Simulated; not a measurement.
# Moving the knobs of a GW run on SnC (honeycomb monolayer)

Aim: change settings of a G0W0 run on SnC (honeycomb monolayer) and see what moves.

Calculated with an electronic-structure code; G0W0 on PBE, plane waves, PAW; PAW set soft_1.

In doubt: GW ran without a cut-off Coulomb interaction for the vacuum (step 4), so the values of those runs are not to be relied on.

## (1) Starting point

The cell holds 2 atoms: 1 Sn and 1 C. Its edges and angles: a = 3.594 Å, b = 3.594 Å, c = 23.200 Å, α = 90.0°, β = 90.0°, γ = 120.0°. Vacuum lies along c.

The structure was relaxed with PBE. The runs that relaxed it are not among those shown. The Coulomb interaction is cut off across the vacuum.

## (2) The base run: 3×3×1 mesh, 233 empty bands, screening to 54 eV, PAW set soft_1 files

Now the one-shot GW correction: screening in the RPA, then the self-energy of the levels asked for. This step takes PAW set soft_1 files.

The input, input.yaml:

```yaml
crystal:
  lattice:
    - [3.5943017219, 0.0, 0.0]
    - [-1.7971508609, 3.1127566001, 0.0]
    - [0.0, 0.0, 23.2]
  atoms:
    - { symbol: Sn, position: [0.3333333333, 0.6666666667, 0.4999116501] }
    - { symbol: C, position: [0.6666666667, 0.3333333333, 0.5000883499] }
  periodic: [true, true, false]
kpoints:
  mp_grid: { grid: [3, 3, 1] }
hamiltonian:
  xc: pbe
  pseudopotentials: { kind: paw, paw: { folder: soft_1 } }
scf:
  occupations: { method: fixed }
gw:
  n_empty_bands: 233
  ecut_chi: 54.0
  qp_bands: [v2, c2]
  qp_kpoints: band_edges
  screening: { model: contour_deformation }
```

Launch:

```bash
> dft run input.yaml --threads 4 --pin off --max-ram 17510MiB --backend cpu --events-out ev --progress --plain --runs-dir out
```

Numbers of over 12 decimals in the logs are rounded to 6 here.

Log:

```text
Engine: dft, aarch64-unknown-linux-gnu
Pseudopotentials: kind: paw
Pseudopotential: Sn, paw, valence charge 14, recommended cutoff 420 eV (normal), soft_1/Sn.paw
Pseudopotential: C, paw, valence charge 4, recommended cutoff 420 eV (normal), soft_1/C.paw
Functional definition: PBE
  parameter kappa = 0.804
  parameter beta = 0.066725
  exchange = pbe_x(kappa = kappa, mu = beta*pi^2/3)
  correlation = pbe_c(beta = beta)
Crystal: 2 atoms, lattice volume = 259.566 Å³
Basis set: ecut = 420 eV, 4985 PW (Γ)
Bands: 13, of which v1, the nominal top of the filled ones, is band 9 counted from 1 (8 counted from 0)
Symmetry: 6 space group operations
Space group: P3m1 (ITA 156), of the structure as read, at distance tolerance 6.4e-5 Å
k-points: 3 of 9 (time reversal used)
Non-local potential: Sn, projectors of the file, l = 0: 2, l = 1: 2, l = 2: 2, l = 3: 1
Non-local potential: C, projectors of the file, l = 0: 2, l = 1: 2, l = 2: 1
PAW form: soft (Blöchl's): semilocal exchange-correlation on the pseudo side does not see the compensation charge
PAW one-centre angular grid: Sn, 590 points (default); XC on 64 Gauss nodes
PAW one-centre angular grid: C, 110 points (default); XC on 64 Gauss nodes
Initial density: superposition of atomic densities (neutral atoms: chi_scale 0, normalization atom)
Initial wavefunctions: pseudopotential atomic-orbital guess
Functional: x = pbe(κ = 0.804, μ = 0.219515), c = pbe(β = 0.066725)
SCF iter   1: F=—  HF=-6274.981870 eV  |F-HF|=—  |Δ(HF+E_count)|=         —  Δρ=4.73e-2  dr2=1.03e1  ethr=3.10e-3  ⟨swp⟩=7.3  Hψ=257  notcnv=0  defer=6
preconditioner: auto → none  [insulator: Δε(μ)=2.093 eV  Ē_g=18.650 eV  n_scr=12 (ndim 8)  ℏωp=9.8 eV  f_vac=0.771  ε∞_Penn≈1.3]
SCF iter   2: F=—  HF=-6273.295058 eV  |F-HF|=—  |Δ(HF+E_count)|=    1.69e0  Δρ=3.37e-2  dr2=3.70e0  ethr=3.10e-3  ⟨swp⟩=5.0  Hψ=140  notcnv=0  defer=4
SCF iter   3: F=—  HF=-6272.306254 eV  |F-HF|=—  |Δ(HF+E_count)|=   9.89e-1  Δρ=7.13e-3  dr2=7.69e-2  ethr=3.10e-3  ⟨swp⟩=4.0  Hψ=103  notcnv=0  defer=6
SCF iter   4: F=—  HF=-6272.308666 eV  |F-HF|=—  |Δ(HF+E_count)|=   2.41e-3  Δρ=2.92e-3  dr2=2.82e-2  ethr=4.27e-4  ⟨swp⟩=3.0  Hψ=77  notcnv=0  defer=6
SCF iter   5: F=—  HF=-6272.302030 eV  |F-HF|=—  |Δ(HF+E_count)|=   6.64e-3  Δρ=1.02e-3  dr2=4.50e-3  ethr=1.56e-4  ⟨swp⟩=4.0  Hψ=89  notcnv=0  defer=6
SCF iter   6: F=—  HF=-6272.300913 eV  |F-HF|=—  |Δ(HF+E_count)|=   1.12e-3  Δρ=4.26e-4  dr2=3.31e-4  ethr=2.50e-5  ⟨swp⟩=3.3  Hψ=77  notcnv=0  defer=6
SCF iter   7: F=—  HF=-6272.300846 eV  |F-HF|=—  |Δ(HF+E_count)|=   6.73e-5  Δρ=1.67e-4  dr2=5.69e-5  ethr=1.84e-6  ⟨swp⟩=3.3  Hψ=88  notcnv=0  defer=6
SCF iter   8: F=—  HF=-6272.300834 eV  |F-HF|=—  |Δ(HF+E_count)|=   1.19e-5  Δρ=3.26e-5  dr2=2.80e-6  ethr=3.16e-7  ⟨swp⟩=2.7  Hψ=75  notcnv=0  defer=6
SCF iter   9: F=-6272.300834 eV  HF=-6272.300834 eV  |F-HF|=2.59e-9  |Δ(HF+E_count)|=   2.68e-7  Δρ=5.30e-6  dr2=6.35e-8  ethr=5.56e-10  ⟨swp⟩=12.0  Hψ=308  notcnv=0
SCF 1 converged in 9 iterations: F = -6272.300834 eV  dr2 = 6.35e-8
[...]
NSCF: frozen V_eff on 3 k-points
G₀W₀ screening: q 1/3
[... further progress lines ...]
NSCF: frozen V_eff on 1 k-points
SCF converged after 9 iterations
Free energy (F): -6272.300834 eV
Harris-Foulkes:  -6272.300834 eV  (|F-HF|=2.59e-9)
Internal energy: -6272.300834 eV  (E = F + TS)
E sigma→0 (E₀):  -6272.300834 eV
Fermi energy:    -4.436213 eV
--- Per-component energies (eV) ---
  E_band       = -331.826592
  E_kinetic    = 252.074598
  E_local      = -14744.941150  (includes V_loc(G=0)·N_el)
  E_nonlocal   = 168.336379
  E_hartree    = 7230.707614
  E_xc         = -170.387845
  E_vxc        = -135.007681  (∫ρ·V_xc dr)
  E_paw        = -4471.086180  (= ΣΔE_a)
  E_vpaw       = -333.702045  (= ΣTr[D̂ρ^β])
  E_aug_tail   = 0.000324  (compensation charges beyond the density's cutoff)
  E_ewald      = 5462.995425
  E_smearing   = -0.000000  (= −TS)
  E_closure    = 0.000000  (closes the sum)
  Σ components = -6272.300834   (vs F -6272.300834, Δ=0.00e0)
--- Band table (eV) ---
  k-point 0: bands = [... 5 lower, -16.7838, -7.4484, -5.0891, -5.0891, -3.5421, -0.6067 (-0.6101°), -0.5435, 0.6119]
  k-point 1: bands = [... 5 lower, -15.4192, -10.0761, -6.6084, -5.9591, -1.7070, -1.1513, 0.6349, 1.5464]
  k-point 2: bands = [... 5 lower, -13.9260, -11.6301, -9.0653, -4.4362, -2.4969, 0.6891, 1.8480, 2.7745]
  ° read free of the cell's end (the report's vacuum.weakly_bound_levels)
--- G₀W₀: contour deformation, 7 samples at zero and on the imaginary axis and 1 off it, 9 q-points, 233 empty bands' worth ---
  eigenvalues of the whole cell's RPA ε∞ on this k-mesh (on a slab, of 1 + 4πα/V) = 1.1208, 7.0092, 7.0092; static W/v taken at q = 0 is 0.409951
  bands read: the sum over 242 bands ends inside a degenerate multiplet in 1 slot, whose members it reads at an even weight; the widest, k=0: bands 242 to 243 (counted from 1) at 1/2 each
  gw.qp_kpoints: band_edges: 3 of 3 stored k-points solved, in 1 pass; an edge of the gap read off the rows below is read off those points alone
    ik  band        ε_KS         Σx   Σc(E_QP)       V_xc       Z   E_QP_lin       E_QP  E_QP is
     0     8     -5.0891   -19.2081     2.6878   -16.5881  0.6699    -5.0216    -5.0214  root
     0     9     -5.0891   -19.2081     2.6878   -16.5881  0.6699    -5.0216    -5.0214  root
     0    10     -3.5421    -9.5344    -3.8962   -14.0087  0.6873    -2.9435    -2.9640  root
     0    11     -0.6067    -1.7911    -2.0316    -3.8067  0.7922    -0.6226    -0.6227  root
     1     8     -6.6084   -18.3322     3.0363   -15.2632  0.6555    -6.6411    -6.6410  root
     1     9     -5.9591   -14.3038     2.4119   -11.6767  0.6514    -6.1774    -6.1744  root
     1    10     -1.7070    -8.5832    -4.2060   -13.2983  0.6814    -1.1798    -1.1978  root
     1    11     -1.1513    -7.0178    -3.7793   -11.1825  0.6704    -0.7570    -0.7659  root
     2     8     -9.0653   -16.8657     3.5276   -13.1993  0.6050    -9.2057    -9.2041  root
     2     9     -4.4362   -15.5938     2.0877   -13.4873  0.6604    -4.4551    -4.4551  root
     2    10     -2.4969    -6.5587    -3.6160   -10.3796  0.6936    -2.2898    -2.2920  root
     2    11      0.6891    -8.7403    -4.9808   -14.3981  0.6252     1.4071     1.3660  root
```

Run time: 13 s. Hardware: 4 threads of Arm Neoverse V1, shared host; peak memory 1.3 GiB; 48 s of CPU time.

Numbers from this step:

```
bands summed                                 : 242
plane waves in the screening matrix          : 231
q-points in the mesh                         : 9
G0W0 gap on the mesh                         : 1.491 eV
k of the valence top                         : 0.3333, 0.3333, 0
k of the conduction bottom                   : 0, 0, 0
starting gap on the mesh                     : 0.8941 eV
Z at the valence top                         : 0.6604
Z at the conduction bottom                   : 0.6873
least direct G0W0 gap on the computed points : 2.057 eV
```

The gap on the mesh goes from 0.89 eV to 1.49 eV, a correction of +0.60 eV. Between the two edge states, bare exchange in place of the xc potential would open the gap by 6.58 eV, and correlation takes back 5.98 eV.

## (3) Variant: taller cell

The cell differs from the one that the last finished run ended in (c 23.200 → 35.200 Å).

input.yaml, the sections that differ from step 2:

```yaml
crystal:
  lattice:
    - [3.5943017219, 0.0, 0.0]
    - [-1.7971508609, 3.1127566001, 0.0]
    - [0.0, 0.0, 35.2]
  atoms:
    - { symbol: Sn, position: [0.3333333333, 0.6666666667, 0.4999417694] }
    - { symbol: C, position: [0.6666666667, 0.3333333333, 0.5000582306] }
  periodic: [true, true, false]
gw:
  n_empty_bands: 354
  ecut_chi: 54.0
  qp_bands: [v2, c2]
  qp_kpoints: band_edges
  screening: { model: contour_deformation }
# kpoints, hamiltonian, scf: as in step 2
```

Log:

```text
[...]
Crystal: 2 atoms, lattice volume = 393.824 Å³
Basis set: ecut = 420 eV, 7581 PW (Γ)
Bands: 13, of which v1, the nominal top of the filled ones, is band 9 counted from 1 (8 counted from 0)
Symmetry: 6 space group operations
[...]
k-points: 3 of 9 (time reversal used)
[...]
SCF iter   1: F=—  HF=-6274.982665 eV  |F-HF|=—  |Δ(HF+E_count)|=         —  Δρ=3.84e-2  dr2=1.03e1  ethr=3.10e-3  ⟨swp⟩=6.7  Hψ=250  notcnv=0  defer=6
[...]
SCF iter   9: F=-6272.300812 eV  HF=-6272.300812 eV  |F-HF|=4.26e-8  |Δ(HF+E_count)|=   1.86e-9  Δρ=4.95e-6  dr2=7.16e-8  ethr=5.56e-10  ⟨swp⟩=12.7  Hψ=273  notcnv=0
SCF 1 converged in 9 iterations: F = -6272.300812 eV  dr2 = 7.16e-8
[...]
NSCF: frozen V_eff on 3 k-points
G₀W₀ screening: q 1/3
[... further progress lines ...]
[...]
SCF converged after 9 iterations
Free energy (F): -6272.300812 eV
[...]
Internal energy: -6272.300812 eV  (E = F + TS)
E sigma→0 (E₀):  -6272.300812 eV
Fermi energy:    -4.436237 eV
[...]
--- Band table (eV) ---
  k-point 0: bands = [... 5 lower, -16.7839, -7.4484, -5.0892, -5.0892, -3.5421, -0.6100 (-0.6101°), -0.5478, 0.1846]
  k-point 1: bands = [... 5 lower, -15.4193, -10.0762, -6.6084, -5.9591, -1.7069, -1.1513, 0.6346, 1.5189]
  k-point 2: bands = [... 5 lower, -13.9260, -11.6301, -9.0653, -4.4362, -2.4969, 0.6891, 1.8480, 2.7746]
  ° read free of the cell's end (the report's vacuum.weakly_bound_levels)
[...]
0     8     -5.0892   -19.2081     2.6836   -16.5881  0.6698    -5.0257    -5.0255  root
     0     9     -5.0892   -19.2081     2.6836   -16.5881  0.6698    -5.0257    -5.0255  root
     0    10     -3.5421    -9.5345    -3.8988   -14.0088  0.6870    -2.9462    -2.9666  root
     0    11     -0.6100    -1.7650    -2.0084    -3.7525  0.7938    -0.6309    -0.6309  root
     1     8     -6.6084   -18.3322     3.0321   -15.2632  0.6553    -6.6454    -6.6453  root
     1     9     -5.9591   -14.3037     2.4091   -11.6766  0.6512    -6.1803    -6.1771  root
     1    10     -1.7069    -8.5832    -4.2090   -13.2983  0.6813    -1.1831    -1.2009  root
     1    11     -1.1513    -7.0179    -3.7831   -11.1825  0.6701    -0.7608    -0.7697  root
     2     8     -9.0653   -16.8657     3.5241   -13.1993  0.6048    -9.2094    -9.2077  root
     2     9     -4.4362   -15.5938     2.0835   -13.4873  0.6601    -4.4593    -4.4592  root
     2    10     -2.4969    -6.5588    -3.6192   -10.3797  0.6935    -2.2931    -2.2953  root
     2    11      0.6891    -8.7403    -4.9844   -14.3981  0.6251     1.4028     1.3624  root
```

It took 37 s on 4 threads; peak memory 2.5 GiB.

The G0W0 gap on the mesh is 1.493 eV.

Against the base:

```
        setting  base  variant
    empty bands   233      354
cell height (Å)  23.2     35.2
```

```
                                    quantity  variant   base
                    starting gap on the mesh    0.894  0.894
                        G0W0 gap on the mesh    1.493  1.491
least direct G0W0 gap on the computed points    2.059  2.057
                        Z at the valence top    0.660  0.660
                  Z at the conduction bottom    0.687  0.687
```

## (4) Variant: repeated sheets, Coulomb interaction not cut

The cell differs from the one that the last finished run ended in (c 35.200 → 12.000 Å).

input.yaml, the sections that differ from step 3:

```yaml
crystal:
  lattice:
    - [3.5943017219, 0.0, 0.0]
    - [-1.7971508609, 3.1127566001, 0.0]
    - [0.0, 0.0, 12.0]
  atoms:
    - { symbol: Sn, position: [0.3333333333, 0.6666666667, 0.4998291901] }
    - { symbol: C, position: [0.6666666667, 0.3333333333, 0.5001708099] }
  periodic: [true, true, true]
gw:
  n_empty_bands: 120
  ecut_chi: 54.0
  qp_bands: [v2, c2]
  qp_kpoints: band_edges
  screening: { model: contour_deformation }
# kpoints, hamiltonian, scf: as in step 3
```

Log:

```text
[...]
Crystal: 2 atoms, lattice volume = 134.258 Å³
Basis set: ecut = 420 eV, 2561 PW (Γ)
Bands: 13, of which v1, the nominal top of the filled ones, is band 9 counted from 1 (8 counted from 0)
Symmetry: 6 space group operations
[...]
k-points: 3 of 9 (time reversal used)
[...]
SCF iter   1: F=—  HF=-6274.981232 eV  |F-HF|=—  |Δ(HF+E_count)|=         —  Δρ=6.58e-2  dr2=1.03e1  ethr=3.10e-3  ⟨swp⟩=5.3  Hψ=209  notcnv=0  defer=6
[...]
SCF iter   9: F=-6272.300798 eV  HF=-6272.300798 eV  |F-HF|=4.94e-9  |Δ(HF+E_count)|=   2.01e-7  Δρ=4.15e-6  dr2=1.60e-8  ethr=5.56e-10  ⟨swp⟩=6.3  Hψ=200  notcnv=0
SCF 1 converged in 9 iterations: F = -6272.300798 eV  dr2 = 1.60e-8
[...]
G₀W₀ screening: q 1/3
[... further progress lines ...]
[...]
SCF converged after 9 iterations
Free energy (F): -6272.300798 eV
[...]
Internal energy: -6272.300798 eV  (E = F + TS)
E sigma→0 (E₀):  -6272.300798 eV
Fermi energy:    -0.761655 eV
[...]
--- Band table (eV) ---
  k-point 0: bands = [... 5 lower, -13.1093, -3.7738, -1.4146, -1.4146, 0.1314, 2.9421, 3.3253, 4.9521]
  k-point 1: bands = [... 5 lower, -11.7447, -6.4016, -2.9338, -2.2846, 1.9669, 2.5249, 4.2438, 5.6670]
  k-point 2: bands = [... 5 lower, -10.2514, -7.9555, -5.3907, -0.7617, 1.1777, 4.3632, 5.5260, 6.4417]
[...]
0     8     -1.4146   -19.2371     2.7715   -16.5881  0.6789    -1.2927    -1.2920  root
     0     9     -1.4146   -19.2371     2.7715   -16.5881  0.6789    -1.2927    -1.2920  root
     0    10      0.1314    -9.4859    -3.9378   -13.9902  0.6961     0.7145     0.6979  root
     0    11      2.9421    -1.5926    -2.0679    -3.5127  0.8005     2.7953     2.7944  root
     1     8     -2.9338   -18.3657     3.1170   -15.2632  0.6639    -2.9194    -2.9194  root
     1     9     -2.2846   -14.4251     2.5353   -11.6768  0.6591    -2.5002    -2.4975  root
     1    10      1.9669    -8.5549    -4.2402   -13.2852  0.6904     2.4715     2.4571  root
     1    11      2.5249    -6.9849    -3.8435   -11.2034  0.6781     2.9075     2.8999  root
     2     8     -5.3907   -16.9097     3.6062   -13.1993  0.6117    -5.4958    -5.4950  root
     2     9     -0.7617   -15.6731     2.1951   -13.4873  0.6686    -0.7523    -0.7523  root
     2    10      1.1777    -6.4925    -3.6864   -10.3799  0.7025     1.3804     1.3786  root
     2    11      4.3632    -8.7366    -5.0003   -14.3917  0.6341     5.0555     5.0180  root
```

It took 2.9 s on 4 threads; peak memory 0.53 GiB.

Against the base:

```
        setting               base  variant
    empty bands                233      120
cell height (Å)               23.2     12.0
Coulomb cut-off  across the vacuum     none
```

```
                                    quantity  variant   base
                    starting gap on the mesh    0.893  0.894
                        G0W0 gap on the mesh    1.450  1.491
least direct G0W0 gap on the computed points    1.990  2.057
                        Z at the valence top    0.669  0.660
                  Z at the conduction bottom    0.696  0.687
```

## (5) Outcome

```json
{"base": "1.49 eV, 13 s", "taller cell": "1.49 eV, 37 s", "repeated sheets, Coulomb interaction not cut": "1.45 eV, 2.9 s"}
```

**Reading.** Taller cell: the gap moves by +0.002 eV and the time by a factor of 2.7. The variant differs from the base in empty bands and cell height together, so the change can't be laid to one of them. Repeated sheets, Coulomb interaction not cut: the gap moves by −0.04 eV and the time by a factor of 0.22; such settings are too crude to quote. The variant differs from the base in empty bands, cell height and Coulomb cut-off together, so the change can't be laid to one of them. All runs here use a coarse mesh and modest cutoffs; they test settings and are not final values. Mesh or cutoff lie under what a gap needs, so these runs test behaviour and cost; their gaps are not to be quoted. The mesh in the plane is coarse for a sheet; gap and any exciton binding can still move on denser ones. The many-body steps are scalar-relativistic: spin-orbit coupling is not in them.

[Paths, hosts, dates, memory and timing lines, banners, echoed tables and standing remarks are left out of the program output.]

[Logs are printed without paths, hosts, clocks, repeated set-up lines and the standing remarks that a program may print on its own settings, such as how far it seeks lower states.]

[Runs of the session that timed out or met a known fault of the program may be left out.]

[Cells called generated may have been cut or substituted from an entry of the Crystallography Open Database or the Materials Project.]

[Hosts, paths, dates, database ids (printed as entryN), source tags and the programs' standing remarks are cut or masked in the printed files.]
